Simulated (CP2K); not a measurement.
# NEXAFS of 4-hydroxypyridine from linear-response TDDFT

Wanted: line positions and strengths at the N K edge of 4-hydroxypyridine.

Main program and level: CP2K 2026.2; linear-response TDDFT with core-valence separation, all-electron GAPW.

### Step 1. The structure

Bond lengths: O1–C2 1.364 Å, C2–C3 1.385 Å, C3–C4 1.383 Å, C4–N5 1.352 Å, N5–C6 1.351 Å, C2–C7 1.387 Å, C6–C7 1.385 Å, O1–H8 0.971 Å, C3–H9 1.083 Å, C4–H10 1.086 Å, C6–H11 1.086 Å, C7–H12 1.082 Å. Angles: O1–C2–C3 117.8°, O1–C2–C7 121.6°, C3–C2–C7 120.6°, C2–O1–H8 109.0°, C2–C3–C4 117.6°, C2–C3–H9 121.2°, C4–C3–H9 121.1°, C3–C4–N5 123.7°, C3–C4–H10 121.0°, N5–C4–H10 115.3°, C4–N5–C6 116.7°, N5–C6–C7 123.9°, N5–C6–H11 115.1°, C7–C6–H11 121.0°.

### Step 2. Geometry

The start structure is a rough guess, built from the bonding pattern.

run.inp

```
&GLOBAL
  PROJECT mol
  RUN_TYPE GEO_OPT
  PRINT_LEVEL LOW
  PREFERRED_DIAG_LIBRARY SCALAPACK
&END GLOBAL
&MOTION
  &GEO_OPT
    OPTIMIZER BFGS
    MAX_ITER 60
    MAX_FORCE 6.0E-4
    MAX_DR 6.0E-3
    RMS_DR 3.0E-3
  &END GEO_OPT
&END MOTION
&FORCE_EVAL
  &DFT
    BASIS_SET_FILE_NAME BASIS_MOLOPT_UZH
    POTENTIAL_FILE_NAME POTENTIAL_UZH
    CHARGE 0
    &MGRID
      CUTOFF 320
      REL_CUTOFF 40
    &END MGRID
    &SCF
      EPS_SCF 1.0E-6
      MAX_SCF 60
    &END SCF
    &XC
      &XC_FUNCTIONAL PBE
      &END XC_FUNCTIONAL
    &END XC
  &END DFT
  &SUBSYS
    &CELL
      ABC 13 13 13
      PERIODIC XYZ
    &END CELL
    &TOPOLOGY
      &CENTER_COORDINATES
      &END CENTER_COORDINATES
    &END TOPOLOGY
    &COORD
      O     2.140000   -0.727500   -0.246100
      C     0.848900   -0.311900   -0.103800
      C    -0.156800   -1.239200   -0.323000
      C    -1.464700   -0.813800   -0.177700
      N    -1.810600    0.447500    0.163900
      C    -0.800000    1.320700    0.368700
      C     0.540300    0.993400    0.248500
      H     2.733800    0.019500   -0.064000
      H     0.072200   -2.261400   -0.598500
      H    -2.295300   -1.495400   -0.336500
      H    -1.108600    2.325900    0.641800
      H     1.300900    1.742200    0.426800
    &END COORD
    &KIND O
      BASIS_SET TZV2P-MOLOPT-PBE-GTH-q6
      POTENTIAL GTH-PBE-q6
    &END KIND
    &KIND C
      BASIS_SET TZV2P-MOLOPT-PBE-GTH-q4
      POTENTIAL GTH-PBE-q4
    &END KIND
    &KIND N
      BASIS_SET TZV2P-MOLOPT-PBE-GTH-q5
      POTENTIAL GTH-PBE-q5
    &END KIND
    &KIND H
      BASIS_SET TZV2P-MOLOPT-PBE-GTH-q1
      POTENTIAL GTH-PBE-q1
    &END KIND
  &END SUBSYS
&END FORCE_EVAL
```

On the command line:

```console
> OMP_NUM_THREADS=2 cp2k.psmp -i run.inp -o run.out
```

Numbers of over 12 decimals in the logs are rounded to 6 here.

The program printed:

```text
 [... set-up and first SCF ...]
    19 DIIS/Diag.  0.99E-06    1.4     0.00000092       -57.3671234333 -4.76E-13
  *** SCF run converged in    19 steps ***
  Electronic density on regular grids:        -36.0000000054       -0.0000000054
  Core density on regular grids:               35.9999999977       -0.0000000023
  Total charge density on r-space grids:       -0.0000000077
  Total charge density g-space grids:          -0.0000000077
  Overlap energy of the core charge distribution:               2.76103e-06
[...]
Total charge density on r-space grids:        0.0000000562
  Total charge density g-space grids:           0.0000000562
  Overlap energy of the core charge distribution:               2.2319e-06
  Self energy of the core charge distribution:               -140.079278
  Core Hamiltonian energy:                                     42.434945
  Hartree energy:                                              56.764847
  Exchange-correlation energy:                                -16.489427
  Total energy:                                               -57.368911
 ENERGY| Total FORCE_EVAL ( QS ) energy [hartree]            -57.368911
```

It took 5 min on 2 threads of Arm Neoverse V1, shared host; peak memory 1.2 GiB.

The optimisation converged. Bond lengths (Å): O1–C2 1.371, C2–C3 1.400, C2–C7 1.400, C3–C4 1.394, C4–N5 1.348, N5–C6 1.344, C6–C7 1.397, O–H 0.974, C–H 1.089 to 1.093.

### Step 3. N K edge, PBEh(45%), aug-cc-pVDZ

One atom of each bonding pattern is excited: N5 (bonded to 2 C).

run.inp

```
&GLOBAL
  PROJECT mol
  RUN_TYPE ENERGY
  PRINT_LEVEL LOW
  PREFERRED_DIAG_LIBRARY SCALAPACK
&END GLOBAL
&FORCE_EVAL
  &DFT
    BASIS_SET_FILE_NAME EMSL_BASIS_SETS
    POTENTIAL_FILE_NAME POTENTIAL
    AUTO_BASIS RI_XAS MEDIUM
    CHARGE 0
    &MGRID
      CUTOFF 300
      REL_CUTOFF 50
      NGRIDS 5
    &END MGRID
    &QS
      METHOD GAPW
    &END QS
    &POISSON
      PERIODIC NONE
      PSOLVER WAVELET
    &END POISSON
    &SCF
      SCF_GUESS ATOMIC
      EPS_SCF 1.0E-07
      MAX_SCF 60
    &END SCF
    &XC
      &XC_FUNCTIONAL
        &HYB_GGA_XC_PBEH
          _BETA 0.45
        &END HYB_GGA_XC_PBEH
      &END XC_FUNCTIONAL
      &HF
        FRACTION 0.45
        &MEMORY
          MAX_MEMORY 4800
        &END MEMORY
      &END HF
    &END XC
    &XAS_TDP
      &DONOR_STATES
        DEFINE_EXCITED BY_INDEX
        ATOM_LIST 5
        STATE_TYPES 1s
        N_SEARCH 7
        LOCALIZE
      &END DONOR_STATES
      TAMM_DANCOFF T
      N_EXCITED 30
      GRID N 150 200
      &KERNEL
        RI_REGION 3
        &XC_FUNCTIONAL
          &HYB_GGA_XC_PBEH
            _BETA 0.45
          &END HYB_GGA_XC_PBEH
        &END XC_FUNCTIONAL
        &EXACT_EXCHANGE
          FRACTION 0.45
        &END EXACT_EXCHANGE
      &END KERNEL
    &END XAS_TDP
    &LOCALIZE
    &END LOCALIZE
  &END DFT
  &SUBSYS
    &CELL
      ABC 14 14 14
      PERIODIC NONE
    &END CELL
    &TOPOLOGY
      &CENTER_COORDINATES
      &END CENTER_COORDINATES
    &END TOPOLOGY
    &COORD
      O     2.150396   -0.778088   -0.263041
      C     0.864627   -0.327578   -0.112054
      C    -0.180636   -1.233168   -0.326998
      C    -1.487812   -0.776728   -0.164968
      N    -1.822420    0.481263    0.184078
      C    -0.800259    1.331250    0.378559
      C     0.547403    0.987982    0.246377
      H     2.762478   -0.041394   -0.084400
      H     0.032655   -2.262794   -0.610110
      H    -2.322475   -1.464024   -0.325207
      H    -1.072105    2.352386    0.658147
      H     1.328149    1.730893    0.419616
    &END COORD
    &KIND O
      BASIS_SET aug-cc-pVDZ
      POTENTIAL ALL
    &END KIND
    &KIND C
      BASIS_SET aug-cc-pVDZ
      POTENTIAL ALL
    &END KIND
    &KIND N
      BASIS_SET aug-cc-pVDZ
      POTENTIAL ALL
    &END KIND
    &KIND H
      BASIS_SET aug-cc-pVDZ
      POTENTIAL ALL
    &END KIND
  &END SUBSYS
&END FORCE_EVAL
```

The program printed:

```text
[banner, memory and clock lines left out]
 [... set-up lines ...]
 [... banner ...]
 TOTAL NUMBERS AND MAXIMUM NUMBERS
  Total number of            - Atomic kinds:                                   4
                             - Atoms:                                         12
                             - Shell sets:                                    81
                             - Shells:                                        88
                             - Primitive Cartesian functions:                154
                             - Cartesian basis functions:                    220
                             - Spherical basis functions:                    206
  Maximum angular momentum of the orbital basis functions:                     2
 SCF PARAMETERS         Density guess:                                    ATOMIC
                        max_scf:                                              60
                        max_scf_history:                                       0
                        max_diis:                                              4
                        eps_scf:                                        1.00E-07
                        eps_scf_history:                                0.00E+00
                        eps_diis:                                       1.00E-01
                        eps_eigval:                                     1.00E-05
                        level_shift [a.u.]:                             0.000000
                        Mixing method:                           DIRECT_P_MIXING
                        No outer SCF
 Extrapolation method: initial_guess
 Number of electrons:                                                         50
 Number of occupied orbitals:                                                 25
 Number of molecular orbitals:                                                25
 Number of orbital functions:                                                206
 Number of independent orbital functions:                                    206
 SCF WAVEFUNCTION OPTIMIZATION
  Step     Update method      Time    Convergence         Total energy    Change
     1 P_Mix/Diag. 0.40E+00   22.1     1.61188721      -325.3246011392 -3.25E+02
     2 P_Mix/Diag. 0.40E+00    4.2     0.95169146      -324.2255904913  1.10E+00
     3 P_Mix/Diag. 0.40E+00    4.1     0.58358645      -323.7216773735  5.04E-01
     4 P_Mix/Diag. 0.40E+00    4.1     0.35667674      -323.4789229944  2.43E-01
     5 P_Mix/Diag. 0.40E+00    4.1     0.21757392      -323.3554696430  1.23E-01
     6 P_Mix/Diag. 0.40E+00    4.0     0.13235793      -323.2896454120  6.58E-02
     7 P_Mix/Diag. 0.40E+00    4.1     0.08031283      -323.2532232309  3.64E-02
     8 DIIS/Diag.  0.17E-02    4.1     0.06650990      -323.2325196225  2.07E-02
     9 DIIS/Diag.  0.16E-03    4.1     0.00023361      -323.2032126844  2.93E-02
    10 DIIS/Diag.  0.97E-04    4.2     0.00059900      -323.2032127763 -9.19E-08
    11 DIIS/Diag.  0.10E-03    4.1     0.00019858      -323.2032128093 -3.31E-08
    12 DIIS/Diag.  0.93E-05    4.2     0.00004544      -323.2032128219 -1.26E-08
    13 DIIS/Diag.  0.79E-05    4.1     0.00000546      -323.2032128222 -2.87E-10
    14 DIIS/Diag.  0.42E-05    4.1     0.00000222      -323.2032128223 -6.22E-11
    15 DIIS/Diag.  0.14E-05    4.1     0.00000170      -323.2032128223 -1.69E-11
    16 DIIS/Diag.  0.41E-06    4.2     0.00000057      -323.2032128223 -2.79E-12
    17 DIIS/Diag.  0.48E-06    4.1     0.00000017      -323.2032128223 -2.27E-13
    18 DIIS/Diag.  0.14E-06    4.1     0.00000009      -323.2032128223  1.14E-13
  *** SCF run converged in    18 steps ***
  Electronic density on regular grids:        -36.9606037271       13.0393962729
  Core density on regular grids:               50.0000000000       -0.0000000000
  Hard and soft densities (Lebedev):         -263.3052161670     -250.2658193237
  Total Rho_soft + Rho1_hard - Rho1_soft      -50.0000005704
  Total charge density (r-space):              -0.0000005704
  Total Rho_soft + Rho0_soft (g-space):        -0.0000006489
  Overlap energy of the core charge distribution:               8.7887e-06
  Self energy of the core charge distribution:               -273.325800
  Core Hamiltonian energy:                                    -48.255098
  Hartree energy:                                              99.968433
  Exchange-correlation energy:                                -10.101326
  Hartree-Fock Exchange energy:                               -19.118966
  GAPW| Exc from hard and soft atomic rho1:                   -14.886273
  GAPW| local Eh = 1 center integrals:                        -57.484191
  Total energy:                                              -323.203213
  !===========================================================================!
  !                              XAS TDP                                      !
  !    Starting TDDFPT driven X-rays absorption spectroscopy calculations     !
  !===========================================================================!
  # Create and initialize the XAS_TDP environment
 LOCALIZE| The spread relative to a set of orbitals is computed
 LOCALIZE| Orbitals to be localized: Those with index between          1 and        7
 LOCALIZE| Spread defined by the Berry phase operator
 LOCALIZE| Optimal unitary transformation generated by Jacobi algorithm
  XAS_TDP| Reference calculation: Restricted Closed-Shell Kohn-Sham
  XAS_TDP| Tamm-Dancoff Approximation (TDA): On
  XAS_TDP| Transition Dipole Representation: VELOCITY
  XAS_TDP| EPS_PGF_XAS: 1.0E-05 (= EPS_PGF_ORB)
  XAS_TDP| EPS_FILTER: 1.0E-10
  XAS_TDP| Radial Grid(s) Info: Kind,  na,  nr
                                   N, 150, 200
  XAS_TDP| RI Region's Radius:  3.00 Ang
  XAS_TDP| XC Kernel Functional(s) used for the kernel:
 [... set-up lines ...]
  XAS_TDP| Exact Exchange Kernel: Yes
  EXACT_EXCHANGE| Scale: 0.450
  EXACT_EXCHANGE| Potential : Coulomb
  EXACT_EXCHANGE| EPS_SCREENING: 1.0E-08
  XAS_TDP| Overlap matrix occupation:  1.00
  # Localizing core orbitals for better identification
    Spread Functional     sum_in -w_i ln(|z_in|^2)    sum_in w_i(1-|z_in|^2)
                          sum_in w_i(1-|z_in|^2)/n
    Initial Spread (Berry) :                 0.6221524622        0.6216127153
                                             0.0888018165
    Localization by iterative Jacobi rotation
    Localization  for spin   1 converged in      2 iterations
    Spread Functional     sum_in -w_i ln(|z_in|^2)    sum_in w_i(1-|z_in|^2)
                          sum_in w_i(1-|z_in|^2)/n
    Total Spread (Berry) :                   0.6165826335        0.6160533143
                                             0.0880076163
  # Diagonalize localized MOs wrt the KS matrix in the subspace of each excited
    atom for better donor state identification.
  # Assign the relevant subset of the    7  lowest energy MOs to excited atoms
                    Associated    Associated        Distance to   MO spread (Ang^2)
  Spin  MO index    atom index     atom kind    MO center (Ang)   -w_i ln(|z_ij|^2)
     1         2             5             N          1.842E-04           1.985E-02
  # Integrating the xc kernel on the atomic grids ...
      Excited atom, natoms in RI_REGION:
                 5                    8
  # Computing the RI 3-center Coulomb integrals ...
  # Computing the RI 3-center Exchange integrals for batch    1(/   1) of 1 atoms of kind: N
  # Start of calculations for donor state of type 1s for atom   5 of kind N
    The following localized MO(s) have been associated with the donor state(s)
    based on the overlap with the components of a minimal STO basis:
                                             Spin   MO index     overlap(sum)
                                                1          2          0.99216
    The next best overlap for spin 1 is 0.00000 for MO with index    1
    Mulliken population analysis retricted to the associated MO(s) yields:
                                                  Spin  MO index     charge
                                                     1         2      0.992
    Calculations done:
    First singlet XAS excitation energy (eV):                395.094433
  !===========================================================================!
  !     End of TDDFPT driven X-rays absorption spectroscopy calculations      !
  !===========================================================================!
 ENERGY| Total FORCE_EVAL ( QS ) energy [hartree]           -323.203213
```

Wall time 100 s (2 threads); peak memory 2.4 GiB.

206 basis functions. The leading line of an atom is its first one with 35 % of the strongest within 2.5 eV of its lowest line over the strength cut. The first lines with a strength over 0.0015, states within 0.01 eV together:

```tsv
atom	energy (eV)	states	strength, one atom
N5 (bonded to 2 C)	395.09	1	0.0505
	401.07	1	0.0044
	401.49	1	0.0037
	402.23	1	0.0016
	402.27	1	0.0037
	402.46	1	0.0086
	402.69	1	0.0046
```

On this uncorrected scale the thresholds (GW2X ionisation energy less its shift, from the run below) lie at N5 400.4 eV; lines above them are discretised continuum.

Broadened with Gaussians of full width 0.5 eV, alike atoms added (oscillator strength per eV; rows of zeros left out):

```tsv
E (eV)	sum
394.50	0.002
394.75	0.026
395.00	0.086
395.25	0.072
395.50	0.015
395.75	0.001
399.25	0.002
399.50	0.002
399.75	0.001
400.00	0.001
400.25	0.002
400.50	0.002
400.75	0.004
401.00	0.009
401.25	0.011
401.50	0.009
401.75	0.007
402.00	0.011
402.25	0.024
402.50	0.028
402.75	0.017
403.00	0.010
403.25	0.010
403.50	0.015
403.75	0.044
404.00	0.054
404.25	0.028
404.50	0.010
404.75	0.003
```

### Step 4. GW2X correction, N K edge

Changed: GW2X switched on. The orbitals of the earlier run with this functional and basis are copied in, so most of the SCF is skipped.

run.inp, as its differences from that of step 3:

```diff
@@ -25,3 +25,3 @@
     &SCF
-      SCF_GUESS ATOMIC
+      SCF_GUESS RESTART
       EPS_SCF 1.0E-07
@@ -64,2 +64,4 @@
       &END KERNEL
+      &GW2X
+      &END GW2X
     &END XAS_TDP
```

The program printed:

```text
 [... SCF ...]
 Total energy:                                              -323.203213
 [...]
  # Start of calculations for donor state of type 1s for atom   5 of kind N
    The following localized MO(s) have been associated with the donor state(s)
    based on the overlap with the components of a minimal STO basis:
                                             Spin   MO index     overlap(sum)
                                                1          2          0.99216
    The next best overlap for spin 1 is 0.00000 for MO with index    1
    Mulliken population analysis retricted to the associated MO(s) yields:
                                                  Spin  MO index     charge
                                                     1         2      0.992
    - GW2X correction for donor MO with spin  1 and MO index    2:
                             iteration                convergence (eV)
                                     1                       13.838869
                                     2                        4.068673
                                     3                        0.115218
                                     4                        0.000075
      Final GW2X shift for this donor MO (eV):   4.764199
    Calculations done:
    First singlet XAS excitation energy (eV):                399.858634
    Ionization potentials for XPS (GW2X):                    405.203142
  !===========================================================================!
  !     End of TDDFPT driven X-rays absorption spectroscopy calculations      !
  !===========================================================================!
 ENERGY| Total FORCE_EVAL ( QS ) energy [hartree]           -321.583239
```

It took 32 s on 2 threads; peak memory 2.5 GiB; 57 s of CPU time.

The closing ENERGY line (-321.583 Ha) differs from the SCF total energy (-323.203 Ha); it is printed after the GW2X step and isn't used here.

Against PBEh(45%) in aug-cc-pVDZ, the leading line moves by +4.77 eV, to 399.86 eV.

```tsv
atom	GW2X shift (eV)	core ionisation energy (eV)	leading line (eV)	term value (eV)
N5	4.76	405.20	399.86	5.34
```

### Step 5. Another functional, N K edge

Changed: functional from PBEh(45%) to PBE0.

run.inp, as its differences from that of step 3:

```diff
@@ -32,3 +32,2 @@
         &HYB_GGA_XC_PBEH
-          _BETA 0.45
         &END HYB_GGA_XC_PBEH
@@ -36,3 +35,3 @@
       &HF
-        FRACTION 0.45
+        FRACTION 0.25
         &MEMORY
@@ -57,3 +56,2 @@
           &HYB_GGA_XC_PBEH
-            _BETA 0.45
           &END HYB_GGA_XC_PBEH
@@ -61,3 +59,3 @@
         &EXACT_EXCHANGE
-          FRACTION 0.45
+          FRACTION 0.25
         &END EXACT_EXCHANGE
```

The program printed:

```text
 [... SCF ...]
 Total energy:                                              -323.185513
 [...]
  # Start of calculations for donor state of type 1s for atom   5 of kind N
    The following localized MO(s) have been associated with the donor state(s)
    based on the overlap with the components of a minimal STO basis:
                                             Spin   MO index     overlap(sum)
                                                1          2          0.99043
    The next best overlap for spin 1 is 0.00000 for MO with index    1
    Mulliken population analysis retricted to the associated MO(s) yields:
                                                  Spin  MO index     charge
                                                     1         2      0.990
    Calculations done:
    First singlet XAS excitation energy (eV):                388.444617
  !===========================================================================!
  !     End of TDDFPT driven X-rays absorption spectroscopy calculations      !
  !===========================================================================!
 ENERGY| Total FORCE_EVAL ( QS ) energy [hartree]           -323.185513
```

Wall time 96 s (2 threads); peak memory 2.5 GiB.

Against PBEh(45%) in aug-cc-pVDZ, the leading line moves by -6.65 eV, to 388.44 eV; the strength of N5's goes from 0.0505 to 0.0387. The next line of N5 over the strength cut lies 4.35 eV higher, against 5.98.

(Continued in part 2 of 2.)

[Banner, clock and machine lines of the logs are left out without a mark of their own.]

[Logs are printed without paths, hosts, clocks, repeated set-up lines and the standing remarks that a program may print on its own settings, such as how far it seeks lower states.]

[Hosts, paths, dates, database ids (printed as entryN), source tags and the programs' standing remarks are cut or masked in the printed files.]
